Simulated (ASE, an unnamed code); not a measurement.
# TiO2(101) slab with HCOO (112 atoms): cheaper and dearer calculations compared, part 2 of 2

One fixed geometry of TiO2(101) slab with HCOO (112 atoms) is solved on a ladder of settings. A setting counts as converged where the r.m.s. difference of forces stays under 1 % of the r.m.s. force.

unnamed code; Kohn-Sham DFT, PBE+D3(BJ), PAW (set soft_2), plane waves.

The cell: 36 Ti, 74 O, 1 C and 1 H. Beside vacuum, support functions can miss their usual error bounds without a warning. The main run has no spin polarisation. Only the Γ point is sampled in the main run, in a cell whose shortest periodic width is 10 Å.

So far. Step 9 (Functional r2SCAN+D3(BJ) (500 eV)): Forces differ from the reference by 113 meV/Å r.m.s., 9.6 % of their size. It took 4.7 min and 63 cycles; the reference's time can't be set against it, since the two runs asked for unlike analyses. Step 10 (Spin polarised): Forces differ from the reference by 49 meV/Å r.m.s., 4.1 % of their size; the energy by -2.1 meV/atom. With spin the free energy lies 2.1 meV/atom lower, so the unpolarised reference isn't the lowest state found.

## Step 12: What the reference run shows

The comparisons rest on this run, so its electronic structure is set out here.

Neighbours are counted within 2.64 Å (O-Ti), 1.68 Å (O-C), 1.34 Å (C-H).

Length of the force by element and coordination:

```
element  coordination  atoms  mean length of the force (eV/Å)  spread  least   most
      C           all      1                            0.633       0  0.633  0.633
      H           all      1                            0.904       0  0.904  0.904
      O           all     74                             1.34   0.674  0.198   3.01
      O             1      2                             1.26   0.334  0.929   1.60
      O             2     12                             2.22   0.444   1.55   3.01
      O             3     60                             1.16   0.575  0.198   2.46
     Ti           all     36                             2.58    1.31  0.469   5.62
     Ti             5     12                             4.06   0.863   2.72   5.62
     Ti             6     24                             1.84   0.745  0.469   2.87
```

Löwdin charges by element and coordination (they lack the spilled electrons, 0.029 e an atom on average):

| element | coordination | atoms | mean charge (e) | spread | least | most |
| --- | --- | --- | --- | --- | --- | --- |
| C | all | 1 | 0.466 | 0 | 0.466 | 0.466 |
| H | all | 1 | 0.196 | 0 | 0.196 | 0.196 |
| O | all | 74 | -0.626 | 0.055 | -0.669 | -0.276 |
| O | 1 | 2 | -0.337 | 0.0616 | -0.399 | -0.276 |
| O | 2 | 12 | -0.629 | 0.0343 | -0.663 | -0.528 |
| O | 3 | 60 | -0.635 | 0.0228 | -0.669 | -0.577 |
| Ti | all | 36 | 1.36 | 0.0308 | 1.31 | 1.41 |
| Ti | 5 | 12 | 1.40 | 0.0079 | 1.38 | 1.41 |
| Ti | 6 | 24 | 1.34 | 0.013 | 1.31 | 1.36 |

By region:

```
         region  atoms  mean length of the force (eV/Å)
           slab    108                             1.75
HCOO adsorbates      4                             1.01
```

States in the cell by windows of 0.5 eV, zero at the Fermi level; the larger projections on atomic orbitals stand beside the total:

```csv
from (eV),to (eV),total,O p,Ti d
-10,-9,0.0,0.0,0.0
-9,-8.5,1.0,0.3,0.0
-8.5,-8,1.0,0.2,0.0
-8,-6.5,0.0,0.0,0.0
-6.5,-6,2.5,1.6,0.4
-6,-5.5,32.0,22.1,7.0
-5.5,-5,30.2,21.2,7.4
-5,-4.5,56.3,40.7,13.1
-4.5,-4,51.7,37.9,11.7
-4,-3.5,39.9,30.1,8.3
-3.5,-3,44.1,35.1,7.5
-3,-2.5,34.8,28.5,5.0
-2.5,-2,37.5,32.8,3.4
-2,-1.5,53.3,48.0,3.9
-1.5,-1,45.3,40.9,3.5
-1,-0.5,14.2,12.7,1.2
-0.5,0,0.9,0.7,0.1
0,0.5,1.3,1.0,0.2
0.5,1,0.5,0.0,0.5
1,1.5,7.2,0.4,6.8
1.5,2,25.0,2.5,21.9
2,2.5,69.5,8.5,58.5
2.5,3,54.5,8.2,44.0
```

Between -26 and -10 eV lie 148 more states.

The stored curve holds about 593 of the 881 electrons; the rest, give or take the few that broadening carries across the Fermi level, lie in deeper levels below its range.

The levels nearest the highest filled one (over half full), pooled over k-points and spins:

```
level less the highest filled one (eV)  occupation
                                -0.271           2
                                -0.220           2
                                -0.107           2
                               -0.0285           2
                               -0.0038           2
                                     0           2
                                 0.732           1
                                  1.76           0
                                  1.94           0
                                  2.01           0
                                  2.06           0
                                  2.43           0
```

Planar average of the electrostatic potential energy along the normal, with the Fermi level as zero, after a running mean with a triangular window 4 Å wide at its base:

```csv
height (Å),potential energy (eV)
0.0,5.90
0.7,5.89
1.4,5.88
2.1,5.87
2.8,5.86
3.6,5.76
4.3,5.16
5.0,3.43
5.7,0.19
6.4,-3.34
7.1,-5.26
7.8,-4.47
8.5,-2.68
9.2,-2.35
10.0,-4.35
10.7,-5.44
11.4,-4.35
12.1,-2.64
12.8,-2.62
13.5,-4.28
14.2,-5.32
14.9,-3.76
15.7,0.35
16.4,3.35
17.1,4.80
17.8,5.29
18.5,5.52
19.2,5.74
19.9,5.89
20.6,5.93
21.3,5.94
22.1,5.94
22.8,5.93
23.5,5.92
24.2,5.91
24.9,5.90
```

Electrostatic potential energy in the ca plane at fractional y = 0.276, with atoms of Ti and O and C and H within 0.2 Å of it. With pseudopotentials it is smooth inside the atoms' cores, unlike the true potential.

Ten even steps from '0' (-38 eV) to '9' (7 eV), each cell a mean:
```
99999999999999999995115999999999999998889999
99999999999999999998667899999999999987678999
99999999999999999985213686458888888752136899
99999999999999999972000461005877667720004777
99999999999999999973001473016887778741015888
99999999999999999987545789889988899875568999
99999999999999999997447999999999999998889999
99999999999999999994004999999999999998679999
99999999999999999995115999999999999998789999
99999999999999999997657899999999999987788999
99999999999999999975213687568888888863246899
99999999999999999862000461006877557730004788
99999999999999999973001562016888768730014889
99999999999999999987545788789988999874457999
99999999999999999997447999999999999998789999
99999999999999999993004999999999999998679999
99999999999999999995116999999999999998789999
99999999999999999998667899999999999988788999
99999999999999999985212687568888888863246899
99999999999999999872000361006877657730004767
99999999999999999973000462016887778741015788
99999999999999999987445788789988999875457999
99999999999999999997447999999999999998889999
99999999999999999994004999999999999998789999
```
Columns run along c (16.0 Å, from fractional 0.00 to 0.64 of the cell; values clipped at the 3rd and 97th percentile), rows up along a (11.4 Å). Atoms in or near the plane, at fractional coordinates: Ti at (0.30, 0.17), O at (0.30, 0.00), O at (0.38, 0.16), O at (0.30, 0.34), O at (0.38, 0.49), O at (0.30, 0.67), O at (0.38, 0.84).

Valence density in the ca plane at fractional y = 0.276, with atoms of Ti and O and C and H within 0.2 Å of it. It is the smooth field of the valence electrons, not physical close to the nuclei.

Ten steps, logarithmic in the rise over the least value, from '0' (0.0 e/Å³) to '9' (8.2 e/Å³), each cell a mean:
```
00000000247874210000000000234431000124553100
00000000134553222221111111133321111112321000
00000011135775346753234432367743332100000000
00000011248997569974345653589964554200000000
00000011247996468864335543478854443200000000
00000001124553234432123322235432221100000000
00000000135653111111011111134431100000000000
00000000258985200000000000245542000000000000
00000000257874200000000001235532100000000000
00000000134553212211111211123322111000000000
00000011136774346642234443357643332100000000
00000011258997579974345654589964543100000000
00000011247996468864235553489864442100000000
00000001124553245542122322245532221000000000
00000000246763211111011111234432100000000000
00000000258985200000000000245542000000000000
00000000247874210000000000235532100000000000
00000000134543222211111111123322111001110000
00000001135775346642234432256643432113332100
00000011248997579974345653489864553234553210
00000011247997468864235543478864543224665433
00000001124653245542122322245432221123566665
00000000136763211111011111134431100124666554
00000000258985200000000000235532000135665321
```
Columns run along c (16.0 Å, from fractional 0.14 to 0.78 of the cell), rows up along a (11.4 Å). Atoms in or near the plane, at fractional coordinates: Ti at (0.30, 0.17), O at (0.30, 0.00), O at (0.38, 0.16), O at (0.30, 0.34), O at (0.38, 0.49), O at (0.30, 0.67), O at (0.38, 0.84), C at (0.72, 0.08), H at (0.76, 0.08).

Mean Löwdin charges: C +0.47, H +0.20, O -0.63, Ti +1.36 e (they miss 0.36 % of the electrons, so they add up to more than the cell's charge). Within 0.4 eV of the Fermi level the largest share is O p (73 % of the projected weight). The potential stands 5.92 eV above the Fermi level over the upper face and 5.88 eV under the lower one, a reading of the work function, with no dipole correction.

## Step 13: Structure statistics

These statistics describe the geometry on which the runs were made.

Normalised to the volume that the atoms fill. Pair distribution functions g(r), in bins of 0.2 Å:

```
r (Å)  total   O-O   O-Ti    O-C   O-H  Ti-Ti  Ti-C
 1.10   0.08  0.00   0.00   0.00  0.00   0.00  0.00
 1.30   0.14  0.00   0.00  12.10  0.00   0.00  0.00
 1.50   0.00  0.00   0.00   0.00  0.00   0.00  0.00
 1.70   0.00  0.00   0.00   0.00  0.00   0.00  0.00
 1.90   5.29  0.00  12.48   0.00  0.00   0.00  0.00
 2.10   0.78  0.06   1.64   0.00  4.60   0.00  0.00
 2.30   0.12  0.28   0.00   0.00  0.00   0.00  0.00
 2.50   1.11  2.55   0.00   0.00  0.00   0.00  0.00
 2.70   0.98  2.24   0.00   0.00  0.00   0.00  0.00
 2.90   1.23  2.42   0.00   1.18  0.00   1.47  0.00
 3.10   1.93  2.95   0.00   0.00  0.00   6.24  0.00
 3.30   0.02  0.00   0.05   0.00  0.00   0.00  0.00
 3.50   0.02  0.04   0.00   0.00  0.00   0.00  0.00
 3.70   1.55  2.45   0.39   0.00  0.00   3.05  0.00
 3.90   2.34  1.24   3.85   0.65  0.63   1.46  0.00
 4.10   0.34  0.14   0.62   1.09  0.00   0.00  1.11
 4.30   2.58  0.04   6.00   0.00  0.00   0.00  2.12
 4.50   0.59  1.33   0.01   0.00  0.00   0.00  0.00
 4.70   0.86  0.37   1.45   0.43  0.44   0.71  0.00
 4.90   1.39  2.02   0.12   0.78  0.00   4.23  0.79
 5.10   0.07  0.07   0.04   0.35  0.36   0.00  1.53
 5.30   1.13  2.04   0.03   0.68  0.33   2.00  0.00
 5.50   2.16  3.02   0.95   0.31  0.31   4.14  0.00
 5.70   1.08  0.11   2.40   0.28  0.28   0.00  0.00
 5.90   0.39  0.74   0.11   0.28  0.54   0.00  0.00
 6.10   1.50  1.66   1.45   1.00  0.51   1.31  0.00
 6.30   0.11  0.14   0.01   0.48  0.23   0.22  1.96
 6.50   0.78  0.54   1.28   0.22  0.23   0.00  0.00
```

Bonds by pair of elements; cutoffs follow the first minimum of g(r), held within bounds set by covalent radii, and pairs that aren't listed don't count as bonded:

```csv
pair A-B,cutoff (Å),bonds,mean length (Å),spread (Å),shortest (Å),B about A,A about B
O-Ti,2.64,204,1.95,0.047,1.82,2.76,5.67
O-C,1.68,2,1.25,0.029,1.23,0.027,2
C-H,1.34,1,1.16,0,1.16,1,1
```

How many atoms have how many bonded neighbours:

```
element  mean  1   2   3   5   6
      C     3  0   0   1   0   0
      H     1  1   0   0   0   0
      O  2.78  2  12  60   0   0
     Ti  5.67  0   0   0  12  24
```

Bond angles (no mean is given where the spread exceeds 20°):

| angle | count | mean (°) | spread (°) |
| --- | --- | --- | --- |
| O-Ti-O | 480 | - | - |
| Ti-O-Ti | 192 | - | - |
| H-C-O | 2 | 115 | 2.1 |
| O-C-O | 1 | 130 | 0 |

Bond length by coordination (bonds to H left out):

```
element  coordination  atoms  mean bond length (Å)
      O             1      2                  1.25
      O             2     12                  1.96
      O             3     60                  1.95
     Ti             5     12                  1.96
     Ti             6     24                  1.95
```

With the cutoffs above, all C atoms have 3, all H atoms have 1, 81 % of O atoms have 3 and 67 % of Ti atoms have 6 bonded neighbours.

Local excerpt of 11 atoms (numbers count through the whole input) about O48, which has 2 bonded neighbours where the commonest count for O is 3; x, y, z are measured from there.

```
atom      x      y     z  distance (Å)  bonds  Löwdin charge (e)     Fx     Fy  Fz (eV/Å)
 O48   0.00   0.00  0.00          0.00      2              -0.64   0.17   2.01       0.59
Ti40   0.01  -1.08  1.58          1.92      6               1.31   0.75   1.59      -0.55
Ti37   0.05   1.81  0.75          1.96      5               1.39   0.27  -3.72       1.30
 O44   0.04   0.78  2.34          2.47      3              -0.58   0.09   1.40      -0.55
  O6  -1.83  -1.45  1.50          2.77      3              -0.65  -0.66  -0.37      -0.26
 O42   1.89  -1.47  1.49          2.82      3              -0.65   0.78  -0.18      -0.44
 O10  -1.84   2.17  0.87          2.97      3              -0.65   0.33   0.05      -0.96
 O45   0.04  -2.89  0.95          3.05      3              -0.64  -0.52  -1.44      -1.71
 O46   1.96   2.23  0.89          3.11      3              -0.65  -0.68  -0.84      -1.30
 O12  -3.75   0.01  0.01          3.75      2              -0.64   0.23   1.64       0.81
 O60   0.07  -1.40  3.48          3.75      3              -0.67  -0.25   0.15       1.06
```

The column of bonds counts only the pairs O-Ti within 2.64 Å, O-C within 1.68 Å, C-H within 1.34 Å; other neighbours, such as metal atoms beside each other in a compound, aren't counted, and periodic images can show an atom twice.

## Step 14: Results

| Property | Result |
| --- | --- |
| free energy per atom | -1182.0917 eV/atom |
| r.m.s. force component | 1.181 eV/Å |
| potential in mid-vacuum, over the Fermi level | 5.899 eV |
| wall time of the 9 DFT runs | 27 min |

**Reading.** Tightening the reference moves its forces by 0.083 % with a cutoff of 600 eV and 2.1 % with the k-mesh 2×2×1, so it isn't converged in k-sampling. Of the other numerical variants, support functions medium (0.11 %) stays within 1 % of the reference; cutoff 250 eV (14 %) lies over 1 %. Among the changes of functional, dispersion, potentials or spin set against this reference, functional r2SCAN+D3(BJ) (500 eV) moves the forces most, by 113 meV/Å r.m.s. (9.6 %). At 112 atoms the run with support functions medium takes roughly 2.7 times the time of plane waves (whose run also made extra analyses, so the like-for-like ratio is larger), in 24 SCF cycles against 56. In energy the support functions at preset levels lie below plane waves at 420 eV. Their grid holds more waves than that cutoff, so part of the difference is likely the reference's own basis error.

In the run with spin polarised: the cell holds a total moment of 1 μB. In the reference run: levels near the Fermi energy are neither full nor empty under the smearing, so no gap is quoted. The potential stands 5.92 eV above the Fermi level over the upper face and 5.88 eV under the lower one, a reading of the work function, with no dipole correction. With the cutoffs above, all C atoms have 3, all H atoms have 1, 81 % of O atoms have 3 and 67 % of Ti atoms have 6 bonded neighbours.

What to keep in mind: In the spin-polarised runs the search for a state of lower energy was switched off. The geometry was built by rule, was displaced at random and isn't relaxed at this level: its force components are 1.2 eV/Å r.m.s.

Measured cost of this study's runs, whether or not they are used above (Ti36HCO74, 112 atoms), on shared hosts:

| program | run | level | k-mesh | cutoff | hardware | wall time |
| --- | --- | --- | --- | --- | --- | --- |
| ASE | building the cell | – | – | – | 1 thread of Intel Xeon at 2.80GHz (Skylake/Cascade Lake) | 0.87 s |
| unnamed code | SCF and DOS | PBE+D3(BJ) | 1×1×1 | 420 eV | 4 threads of Intel Xeon Platinum 8559C (Emerald Rapids) | 1.7 min |
| unnamed code | SCF and DOS | PBE+D3(BJ), medium-accuracy support functions | 1×1×1 | 464 eV | 4 threads of Intel Xeon Platinum 8559C (Emerald Rapids) | 4.6 min |
| unnamed code | SCF and DOS | PBE+D3(BJ) | 1×1×1 | 600 eV | 4 threads of Intel Xeon Platinum 8559C (Emerald Rapids) | 2.7 min |
| unnamed code | SCF and DOS | PBE+D3(BJ) | 2×2×1 | 420 eV | 4 threads of Intel Xeon Platinum 8559C (Emerald Rapids) | 7.2 min |
| unnamed code | SCF and DOS | PBE | 1×1×1 | 420 eV | 4 threads of Intel Xeon Platinum 8559C (Emerald Rapids) | 94 s |
| unnamed code | SCF and DOS | PBEsol+D3(BJ) | 1×1×1 | 420 eV | 4 threads of Intel Xeon Platinum 8559C (Emerald Rapids) | 1.7 min |
| unnamed code | SCF and DOS (altered settings) | PBE+D3(BJ) | 1×1×1 | 250 eV | 4 threads of Intel Xeon Platinum 8559C (Emerald Rapids) | 56 s |
| unnamed code | SCF and DOS | r2SCAN+D3(BJ) | 1×1×1 | 500 eV | 4 threads of Intel Xeon Platinum 8559C (Emerald Rapids) | 4.7 min |
| unnamed code | SCF and DOS | PBE+D3(BJ), spin-polarised | 1×1×1 | 420 eV | 4 threads of Intel Xeon Platinum 8559C (Emerald Rapids) | 2.1 min |

[Logs are printed without paths, hosts, clocks, repeated set-up lines and the standing remarks that a program may print on its own settings, such as how far it seeks lower states.]

[Hosts, paths, dates, database ids (printed as entryN), source tags and the programs' standing remarks are cut or masked in the printed files.]
